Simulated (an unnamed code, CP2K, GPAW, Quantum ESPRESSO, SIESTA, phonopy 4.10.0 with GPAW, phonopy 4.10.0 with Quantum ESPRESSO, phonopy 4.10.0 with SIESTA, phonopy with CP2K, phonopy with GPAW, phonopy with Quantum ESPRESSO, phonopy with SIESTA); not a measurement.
# GeBr2 (P-3m1): modes at Γ in several programs

Aim: the zone-centre modes of GeBr2 (P-3m1) from the forces on displaced atoms, in more than one program.

Method: DFT LDA, plane waves, GBRV ultrasoft pseudopotentials (first level), in Quantum ESPRESSO 7.5.

Report form: the programs' logs are mostly left out.

## (1) Starting point

The cell holds 3 atoms: 1 Ge and 2 Br. Cell: a = 4.050 Å, b = 4.050 Å, c = 20.000 Å, α = 90.0°, β = 90.0°, γ = 120.0°. Vacuum lies along c.

## (2) A first look

A cheap run with smearing and empty bands tells whether the crystal has a gap, which sets the smearing width and the k meshes later on.

This step: DFT LDA, scalar-relativistic, plane waves, PAW; PAW set soft_1 (unnamed code).

Input file input.yaml:

```yaml
crystal:
  lattice:
    - [4.05, 0.0, 0.0]
    - [-2.025, 3.5074, 0.0]
    - [0.0, 0.0, 20.0]
  atoms:
    - { symbol: Ge, position: [0.0, 0.0, 0.5] }
    - { symbol: Br, position: [0.333333, 0.666667, 0.575] }
    - { symbol: Br, position: [0.666667, 0.333333, 0.425] }
kpoints:
  mp_grid: { grid: [6, 6, 1] }
hamiltonian:
  xc: lda
  pseudopotentials: { kind: paw, paw: { folder: soft_1 }, xc_functional: pbe }
scf:
  occupations: { method: gaussian, width: 0.1 }
output:
  forces: true
  stress: true
  eigenvalues: true
```

The run is started by

```
$ dft run input.yaml --threads 2 --pin off --max-ram 5120MiB --backend cpu --events-out ev --progress --plain --runs-dir out
```

Wall time 2.6 s (2 threads of Arm Neoverse N1, shared host); peak memory 0.41 GiB; 4.5 s of CPU time.

Worked out from the results:

```
gap on the k-mesh : 1.912 eV
area per atom     : 4.735 Å²
```

A gap of 1.9 eV opens on this mesh, so the crystal is taken as an insulator.

## (3) Relaxing the cell, Quantum ESPRESSO LDA

A level has its own equilibrium cell, which is sought here; levels that aren't relaxed below take the first one's cell. Plane waves with GBRV ultrasoft potentials: the basis doesn't move with the atoms and converges with the cutoff.

This step: DFT LDA, plane waves, GBRV ultrasoft pseudopotentials (Quantum ESPRESSO 7.5).

Input file relax.py:

```python
import os
import numpy as np
from ase.io import read, write
from ase.calculators.espresso import Espresso, EspressoProfile
from ase.constraints import FixSymmetry
from ase.optimize import BFGS
from ase.filters import FrechetCellFilter

def calculator(label):
    return Espresso(profile=EspressoProfile(command='mpirun -n 2 pw.x -nk 2', pseudo_dir=os.path.abspath('pseudo')), directory=label,
                    pseudopotentials={'Ge': 'Ge.upf', 'Br': 'Br.upf'}, kpts=(6, 6, 1),
                    input_data=dict(ecutwfc=61.0, ecutrho=366.0, occupations='smearing', smearing='gaussian', degauss=0.002, conv_thr=1e-10,
                                    mixing_beta=0.7, electron_maxstep=200, tprnfor=True, tstress=True))

atoms = read('POSCAR')
atoms.set_constraint(FixSymmetry(atoms, symprec=1e-3))
atoms.calc = calculator('relax')
opt = BFGS(FrechetCellFilter(atoms, mask=[1, 1, 0, 0, 0, 1]), trajectory='relax.traj')
if not opt.run(fmax=0.002, steps=80):
    raise RuntimeError('relaxation not converged')
print('cell', atoms.cell.cellpar().round(4), 'volume per atom', round(atoms.get_volume() / len(atoms), 4))
```

Input file POSCAR:

```
Ge Br
 1.0000000000000000
     4.0499999999999998    0.0000000000000000    0.0000000000000000
    -2.0249999999999999    3.5074000000000001    0.0000000000000000
     0.0000000000000000    0.0000000000000000   20.0000000000000000
 Ge  Br 
   1   2
Direct
  0.0000000000000000  0.0000000000000000  0.5000000000000000
  0.3333330000000000  0.6666670000000000  0.5750000000000001
  0.6666670000000000  0.3333330000000000  0.4250000000000000
```

The run is started by

```
$ python relax.py
```

Hardware: 2 MPI ranks.

Relaxation path:

| step | energy less that of the first step (eV) | largest force (eV/Å) | volume (Å³) |
| --- | --- | --- | --- |
| 1 | 0.0000 | 0.1239 | 284.10 |
| 2 | -0.0018 | 0.1268 | 283.50 |
| 3 | -0.0290 | 0.1922 | 265.56 |
| 4 | -0.0303 | 0.1723 | 265.75 |
| 5 | -0.0360 | 0.0032 | 264.78 |
| 6 | -0.0360 | 0.0001 | 264.80 |

```csv
cell as run,before,after,change
a (Å),4.050,3.910,-3.5 %
b (Å),4.050,3.910,-3.5 %
```

The atoms that moved most (Å, along periodic axes as changes of fractional coordinates times the final cell, across vacuum about the mean position):

| atom | dx | dy | dz | length |
| --- | --- | --- | --- | --- |
| Br2 | 0.000 | 0.000 | 0.100 | 0.100 |
| Br3 | 0.000 | 0.000 | -0.100 | 0.100 |

The relaxed structure:

```
CELL_PARAMETERS angstrom
3.90999 0.00000 0.00000
-1.95499 3.38615 0.00000
0.00000 0.00000 20.00000
ATOMIC_POSITIONS crystal
Ge 0.00000 0.00000 0.50000
Br 0.33333 0.66667 0.58002
Br 0.66667 0.33333 0.41998
```

Numbers from this step:

```yaml
area_per_atom: 4.413 Å²
```

The cutoff is raised for this step, since the stress converges more slowly than the forces and a low one would shrink the cell.

## (4) Forces on displaced atoms, Quantum ESPRESSO LDA (own cell)

At the zone centre all cells move alike, so single atoms of the unit cell are moved, by 0.01 Å along the few directions that symmetry leaves unlike. In this tall cell the chosen directions point almost along c, so the in-plane shifts are only some thousandths of an Å and the in-plane and shear modes carry more noise.

Input file forces.py:

```python
import os
import numpy as np
from ase.io import read, write
from ase.calculators.espresso import Espresso, EspressoProfile
from glob import glob

def calculator(label):
    return Espresso(profile=EspressoProfile(command='mpirun -n 2 pw.x -nk 2', pseudo_dir=os.path.abspath('pseudo')), directory=label,
                    pseudopotentials={'Ge': 'Ge.upf', 'Br': 'Br.upf'}, kpts=(6, 6, 1),
                    input_data=dict(ecutwfc=45.0, ecutrho=270.0, occupations='smearing', smearing='gaussian', degauss=0.002, conv_thr=1e-10,
                                    mixing_beta=0.7, electron_maxstep=200, tprnfor=True, tstress=False))

forces = []
for name in sorted(glob('POSCAR-*')):
    atoms = read(name, format='vasp')
    atoms.calc = calculator(name.replace('POSCAR', 'disp'))
    forces.append(atoms.get_forces())
    print(name, 'energy', round(atoms.get_potential_energy(), 6), 'eV  largest force', round(float(abs(forces[-1]).max()), 5), 'eV/A', flush=True)
np.save('forces.npy', np.array(forces))
```

Input file POSCAR:

```
Ge Br
 1.0000000000000000
     3.9099896949565593    0.0000000000000000    0.0000000000000000
    -1.9549948724782795    3.3861503899339915    0.0000000000000000
     0.0000000000000000    0.0000000000000000   20.0000000000000000
 Ge  Br 
   1   2
Direct
  0.0000000000000000  0.0000000000000000  0.5000000000000000
  0.3333333333333333  0.6666666666666666  0.5800198000000000
  0.6666666666666665  0.3333333333333333  0.4199802000000000
```

Input file displace.py:

```python
import phonopy
from phonopy.interface.calculator import read_crystal_structure, write_supercells_with_displacements

cell, info = read_crystal_structure('POSCAR', interface_mode='vasp')
ph = phonopy.Phonopy(cell, supercell_matrix=[1, 1, 1], primitive_matrix='P')
ph.generate_displacements(distance=0.01)
write_supercells_with_displacements('vasp', ph.supercell, ph.supercells_with_displacements)
ph.save('phonopy_disp.yaml')
print(len(ph.supercells_with_displacements), 'displaced supercells of', len(ph.supercell), 'atoms')
```

The run is started by

```
$ python displace.py
$ python forces.py
```

The largest force components lie between 0.047 and 0.087 eV/Å. The forces are taken at 45 Ry, well under the cutoff of the relaxation, so they carry a larger basis error.

## (5) Force constants by phonopy, Quantum ESPRESSO LDA (own cell)

Forces over shifts give the constants, symmetry fills in the rest, and the drift of the forces is removed so that the acoustic modes vanish at Γ.

Input file phonons.py:

```python
import numpy as np
import phonopy

ph = phonopy.load('phonopy_disp.yaml', produce_fc=False, is_nac=False)
f = np.load('forces.npy')
ph.forces = f - f.mean(axis=1, keepdims=True)
ph.produce_force_constants()
ph.symmetrize_force_constants()
ph.run_qpoints([[0, 0, 0]])
print('THz', np.round(ph.qpoints.frequencies[0], 3))
ph.set_irreps([0, 0, 0], degeneracy_tolerance=0.05)
ph.show_irreps()
```

The run is started by

```
$ python phonons.py
```

Worked out from the results:

```yaml
highest_optical_zone_centre_mode_no_lo_to_term: 220.2 cm⁻¹
lowest_optical_zone_centre_mode: 82.5 cm⁻¹
```

No LO-TO term; unit eigenvectors of the mass-weighted matrix. The modes at Γ (shares of kinetic energy by element, %):

```csv
mode,frequency (cm⁻¹),Ge %,Br %
1,0.0,31,69
2,0.0,31,69
3,0.0,31,69
4,82.5,69,31
5,82.5,69,31
6,108.4,0,100
7,108.4,0,100
8,132.7,0,100
9,220.2,69,31
```

Displacements in mode 4 (82.5 cm⁻¹), the largest set to 1:
```
Ge1 -0.05  1.00  0.00
Br2  0.02 -0.45  0.00
Br3  0.02 -0.45  0.00
```

Displacements in mode 8 (132.7 cm⁻¹), the largest set to 1:
```
Ge1  0.00  0.00  0.00
Br2  0.00  0.00  1.00
Br3  0.00  0.00 -1.00
```

The lowest optical mode at Γ lies at 82 cm⁻¹.

## (6) Relaxing the cell, SIESTA LDA DZP

A level has its own equilibrium cell, which is sought here; levels that aren't relaxed below take the first one's cell. Strictly confined atomic orbitals (DZP) keep the basis small; forces then carry an error of the basis and a ripple from the real-space grid.

This step: DFT LDA, numerical atomic orbitals (DZP), PseudoDojo norm-conserving pseudopotentials converted to PSML (SIESTA 5.4.2).

Input file relax.py:

```python
import os
import numpy as np
from ase.io import read, write
from ase.units import Rydberg
from ase.calculators.siesta import Siesta
from ase.calculators.siesta.parameters import Species
from ase.constraints import FixSymmetry
from ase.optimize import BFGS
from ase.filters import FrechetCellFilter

def calculator(label):
    return Siesta(label='siesta', directory=label, command='mpirun -n 2 siesta < PREFIX.fdf > PREFIX.out', xc='PW92', basis_set='DZP',
                  energy_shift=0.002 * Rydberg, mesh_cutoff=800 * Rydberg, spin='non-polarized', pseudo_path=os.path.abspath('pseudo'), symlink_pseudos=True,
                  species=[Species(symbol=e, basis_set='DZP', pseudopotential=e + '.psml') for e in ['Ge', 'Br']],
                  fdf_arguments={'kgrid.MonkhorstPack': ['9 0 0 0.0', '0 9 0 0.0', '0 0 1 0.0'], 'SCF.DM.Tolerance': 1e-6, 'MaxSCFIterations': 200, 'SCF.MustConverge': True,
                                 'ElectronicTemperature': '0.01 eV', 'SCF.Mixer.Weight': 0.2, 'SCF.Mixer.History': 8, 'Diag.ParallelOverK': True,
                                 'Grid.CellSampling': ['0.5 0.5 0.0', '0.5 0.0 0.5', '0.0 0.5 0.5']})

atoms = read('POSCAR')
atoms.set_constraint(FixSymmetry(atoms, symprec=1e-3))
atoms.calc = calculator('relax')
opt = BFGS(FrechetCellFilter(atoms, mask=[1, 1, 0, 0, 0, 1]), trajectory='relax.traj')
if not opt.run(fmax=0.002, steps=80):
    raise RuntimeError('relaxation not converged')
print('cell', atoms.cell.cellpar().round(4), 'volume per atom', round(atoms.get_volume() / len(atoms), 4))
```

POSCAR is that of step 4.

The run is started by

```
$ python relax.py
```

Relaxation path:

| step | energy less that of the first step (eV) | largest force (eV/Å) | volume (Å³) |
| --- | --- | --- | --- |
| 1 | 0.0000 | 0.3379 | 264.80 |
| 2 | -0.0058 | 0.2917 | 265.62 |
| 3 | -0.0228 | 0.0248 | 270.63 |
| 4 | -0.0228 | 0.0104 | 270.88 |
| 5 | -0.0228 | 0.0085 | 270.89 |
| 6 | -0.0229 | 0.0004 | 270.75 |
| 7 | -0.0229 | 0.0044 | 270.46 |
| 8 | -0.0229 | 0.0049 | 270.03 |
| 9 | -0.0229 | 0.0017 | 269.86 |

```csv
cell as run,before,after,change
a (Å),3.910,3.947,+1.0 %
b (Å),3.910,3.947,+1.0 %
```

The atoms that moved most (Å, along periodic axes as changes of fractional coordinates times the final cell, across vacuum about the mean position):

```
atom     dx     dy      dz  length
 Br3  0.000  0.000  -0.042   0.042
 Br2  0.000  0.000   0.042   0.042
```

Final coordinates:

```xyz
3
Lattice="3.9472 0.0000 0.0000 -1.9736 3.4184 0.0000 0.0000 0.0000 20.0000" Properties=species:S:1:pos:R:3
Ge    0.0000    0.0000   10.0000
Br    0.0000    2.2789   11.6428
Br    1.9736    1.1395    8.3572
```

Worked out from the results:

| Property | Result |
| --- | --- |
| area per atom | 4.498 Å² |

The free energy falls by 7.6 meV an atom, and the optimiser's largest gradient, the cell's included, ends at 0.002 eV/Å.

## (7) Forces on displaced atoms, SIESTA LDA DZP (own cell)

In this tall cell the chosen directions point almost along c, so the in-plane shifts are only some thousandths of an Å and the in-plane and shear modes carry more noise.

Input file forces.py:

```python
import os
import numpy as np
from ase.io import read, write
from ase.units import Rydberg
from ase.calculators.siesta import Siesta
from ase.calculators.siesta.parameters import Species
from glob import glob

def calculator(label):
    return Siesta(label='siesta', directory=label, command='mpirun -n 2 siesta < PREFIX.fdf > PREFIX.out', xc='PW92', basis_set='DZP',
                  energy_shift=0.002 * Rydberg, mesh_cutoff=800 * Rydberg, spin='non-polarized', pseudo_path=os.path.abspath('pseudo'), symlink_pseudos=True,
                  species=[Species(symbol=e, basis_set='DZP', pseudopotential=e + '.psml') for e in ['Ge', 'Br']],
                  fdf_arguments={'kgrid.MonkhorstPack': ['9 0 0 0.0', '0 9 0 0.0', '0 0 1 0.0'], 'SCF.DM.Tolerance': 1e-6, 'MaxSCFIterations': 200, 'SCF.MustConverge': True,
                                 'ElectronicTemperature': '0.01 eV', 'SCF.Mixer.Weight': 0.2, 'SCF.Mixer.History': 8, 'Diag.ParallelOverK': True,
                                 'Grid.CellSampling': ['0.5 0.5 0.0', '0.5 0.0 0.5', '0.0 0.5 0.5']})

forces = []
for name in sorted(glob('POSCAR-*')):
    atoms = read(name, format='vasp')
    atoms.calc = calculator(name.replace('POSCAR', 'disp'))
    forces.append(atoms.get_forces())
    print(name, 'energy', round(atoms.get_potential_energy(), 6), 'eV  largest force', round(float(abs(forces[-1]).max()), 5), 'eV/A', flush=True)
np.save('forces.npy', np.array(forces))
```

Input file POSCAR:

```
Ge Br
 1.0000000000000000
     3.9472334005390004    0.0000000000000000    0.0000000000000000
    -1.9736167002695002    3.4184043995332112    0.0000000000000000
     0.0000000000000000    0.0000000000000000   20.0000000000000000
 Ge  Br 
   1   2
Direct
  0.0000000000000000  0.0000000000000000  0.5000000000000000
  0.3333333333333333  0.6666666666666665  0.5821409000000000
  0.6666666666666666  0.3333333333333333  0.4178591000000000
```

displace.py is that of step 4.

The run is started by

```
$ python displace.py
$ python forces.py
```

Numbers from this step:

```yaml
net_force_left_over_by_displaced_cell: 9.00e-5, 6.00e-5, 1.10e-4 eV/Å
```

The largest force components lie between 0.047 and 0.092 eV/Å.

## (8) Force constants by phonopy, SIESTA LDA DZP (own cell)

phonons.py is that of step 5.

The run is started by

```
$ python phonons.py
```

Worked out from the results:

```
highest optical zone-centre mode (no LO-TO term) : 226.0 cm⁻¹
lowest optical zone-centre mode                  : 93.12 cm⁻¹
```

No LO-TO term; unit eigenvectors of the mass-weighted matrix. The modes at Γ (shares of kinetic energy by element, %):

```csv
mode,frequency (cm⁻¹),Ge %,Br %
1,0.0,31,69
2,0.0,31,69
3,0.0,31,69
4,93.1,69,31
5,93.1,69,31
6,107.9,0,100
7,107.9,0,100
8,132.6,0,100
9,226.0,69,31
```

The highest optical mode goes from 220 cm⁻¹ in the first level to 226 cm⁻¹, in a cell 1.9 % larger.

## (9) Side by side: Quantum ESPRESSO LDA GBRV ultrasoft 45 (own cell) and SIESTA LDA DZP (own cell)

Modes are matched by rank at each shared wavevector, so modes of unlike symmetry can be paired where their order differs.

Worked out from the results:

| Quantity | Value |
| --- | --- |
| root-mean-square difference | 6.58 cm⁻¹ |
| largest difference | 10.62 cm⁻¹ |

Mode numbers are those of the first run; the acoustic modes at Γ are left out. Frequencies side by side, by row:

```csv
q (reciprocal lattice),mode,Quantum ESPRESSO LDA GBRV ultrasoft 45 (own cell) (cm⁻¹),SIESTA LDA DZP (own cell) (cm⁻¹)
0 0 0,4,82.5,93.12
0 0 0,5,82.5,93.12
0 0 0,6,108.4,107.9
0 0 0,7,108.4,107.9
0 0 0,8,132.7,132.6
0 0 0,9,220.2,226
```

The largest difference on the solved modes is 10.6 cm⁻¹, 4.8 % of the first level's highest frequency, between 82 and 93 cm⁻¹ as paired by rank.

## (10) Relaxing the atoms, GPAW LDA dzp

The cell is kept, and the atoms are brought to rest at this level, so that the force constants belong to its own geometry. Atomic orbitals (dzp) on a grid make a smaller and less complete basis than plane waves.

This step: DFT LDA, scalar-relativistic, numerical atomic orbitals (dzp), GPAW PAW setups (GPAW 26.7.0).

Input file relax.py:

```python
import os
import numpy as np
from ase.io import read, write
from gpaw import GPAW, FermiDirac
from ase.constraints import FixSymmetry
from ase.optimize import BFGS

def calculator(label):
    return GPAW(mode='lcao', basis='dzp', h=0.14, xc='LDA', kpts={'size': (9, 9, 1), 'gamma': True},
                occupations=FermiDirac(0.01), convergence={'density': 1e-7}, maxiter=200, txt=label + '.txt')

atoms = read('POSCAR')
atoms.set_constraint(FixSymmetry(atoms, symprec=1e-3))
atoms.calc = calculator('relax')
opt = BFGS(atoms, trajectory='relax.traj')
if not opt.run(fmax=0.002, steps=80):
    raise RuntimeError('relaxation not converged')
print('cell', atoms.cell.cellpar().round(4), 'volume per atom', round(atoms.get_volume() / len(atoms), 4))
```

Input file POSCAR:

```
Ge Br
 1.0000000000000000
     3.9099896949565593    0.0000000000000000    0.0000000000000000
    -1.9549948724782795    3.3861503899339915    0.0000000000000000
     0.0000000000000000    0.0000000000000000   20.0000000000000000
 Ge  Br 
   1   2
Direct
  0.0000000000000000  0.0000000000000000  0.5000000000000000
  0.3333333333333333  0.6666666666666666  0.5800198000000000
  0.6666666666666665  0.3333333333333333  0.4199802000000000
```

The run is started by

```
$ mpirun -n 2 gpaw python relax.py
```

Relaxation path:

```
step  energy less that of the first step (eV)  largest force (eV/Å)
   1                                   0.0000                0.0842
   2                                  -0.0002                0.0760
   3                                  -0.0011                0.0035
   4                                  -0.0011                0.0002
```

The atoms that moved most (Å):

```
atom     dx     dy      dz  length
 Br3  0.000  0.000  -0.013   0.013
 Br2  0.000  0.000   0.013   0.013
```

Final coordinates:

```cif
data_structure
_symmetry_space_group_name_H-M 'P 1'
_symmetry_Int_Tables_number 1
_cell_length_a 3.9100
_cell_length_b 3.9100
_cell_length_c 20.0000
_cell_angle_alpha 90.000
_cell_angle_beta 90.000
_cell_angle_gamma 120.000
_cell_volume 264.80
loop_
_atom_site_label
_atom_site_type_symbol
_atom_site_fract_x
_atom_site_fract_y
_atom_site_fract_z
_atom_site_occupancy
Ge1 Ge 0.00000 0.00000 0.50000 1
Br2 Br 0.33333 0.66667 0.58066 1
Br3 Br 0.66667 0.33333 0.41934 1
```

Worked out from the results:

```
area per atom : 4.413 Å²
```

The free energy falls by 0.4 meV an atom, and the optimiser's largest gradient ends at 1.6e-4 eV/Å.

## (11) Forces on displaced atoms, GPAW LDA dzp

Input file forces.py:

```python
import os
import numpy as np
from ase.io import read, write
from gpaw import GPAW, FermiDirac
from glob import glob
from ase.parallel import parprint, world

def calculator(label):
    return GPAW(mode='lcao', basis='dzp', h=0.14, xc='LDA', kpts={'size': (9, 9, 1), 'gamma': True},
                occupations=FermiDirac(0.01), convergence={'density': 1e-7}, maxiter=200, txt=label + '.txt')

forces = []
for name in sorted(glob('POSCAR-*')):
    atoms = read(name, format='vasp')
    atoms.calc = calculator(name.replace('POSCAR', 'disp'))
    forces.append(atoms.get_forces())
    parprint(name, 'energy', round(atoms.get_potential_energy(), 6), 'eV  largest force', round(float(abs(forces[-1]).max()), 5), 'eV/A', flush=True)
if world.rank == 0:
    np.save('forces.npy', np.array(forces))
```

Input file POSCAR:

```
Ge Br
 1.0000000000000000
     3.9099896949565589    0.0000000000000000    0.0000000000000000
    -1.9549948224782792    3.3861504188015044    0.0000000000000000
     0.0000000000000000    0.0000000000000000   20.0000000000000000
 Ge  Br 
   1   2
Direct
  0.0000000000000000  0.0000000000000000  0.5000000000000000
  0.3333333333333333  0.6666666666666665  0.5806623000000001
  0.6666666666666666  0.3333333333333333  0.4193377000000000
```

displace.py is that of step 7.

The run is started by

```
$ python displace.py
$ mpirun -n 2 gpaw python forces.py
```

Hardware: 2 MPI ranks.

Numbers from this step:

| Property | Result |
| --- | --- |
| net force left over, by displaced cell | 0.00429, 0.00161, 0.00848 eV/Å |

The largest force components lie between 0.051 and 0.10 eV/Å. The forces don't sum to zero: up to 0.0085 eV/Å is left over, a ripple of the grid that the frequencies inherit.

## (12) From forces to phonons, GPAW LDA dzp

phonons.py is that of step 8.

The run is started by

```
$ python phonons.py
```

Numbers from this step:

* highest optical zone-centre mode (no LO-TO term): 234.5 cm⁻¹
* lowest optical zone-centre mode: 77.34 cm⁻¹

No LO-TO term; unit eigenvectors of the mass-weighted matrix. The modes at Γ (shares of kinetic energy by element, %):

```csv
mode,frequency (cm⁻¹),Ge %,Br %
1,0.0,31,69
2,0.0,31,69
3,0.0,31,69
4,77.3,69,31
5,77.3,69,31
6,104.2,0,100
7,104.2,0,100
8,142.5,0,100
9,234.5,69,31
```

Displacements in mode 4 (77.3 cm⁻¹), the largest set to 1:
```
Ge1 -0.18  1.00  0.00
Br2  0.08 -0.45  0.00
Br3  0.08 -0.45  0.00
```

Displacements in mode 9 (234.5 cm⁻¹), the largest set to 1:
```
Ge1  0.00  0.00  1.00
Br2  0.00  0.00 -0.45
Br3  0.00  0.00 -0.45
```

The highest optical mode goes from 220 cm⁻¹ in the first level to 234 cm⁻¹ in the same cell.

(Part 1 of 2 ends here.)

[Host names and launcher messages were left out of these logs when they were recorded.]

[Logs are printed without paths, hosts, clocks, repeated set-up lines and the standing remarks that a program may print on its own settings, such as how far it seeks lower states.]

[Hosts, paths, dates, database ids (printed as entryN), source tags and the programs' standing remarks are cut or masked in the printed files.]
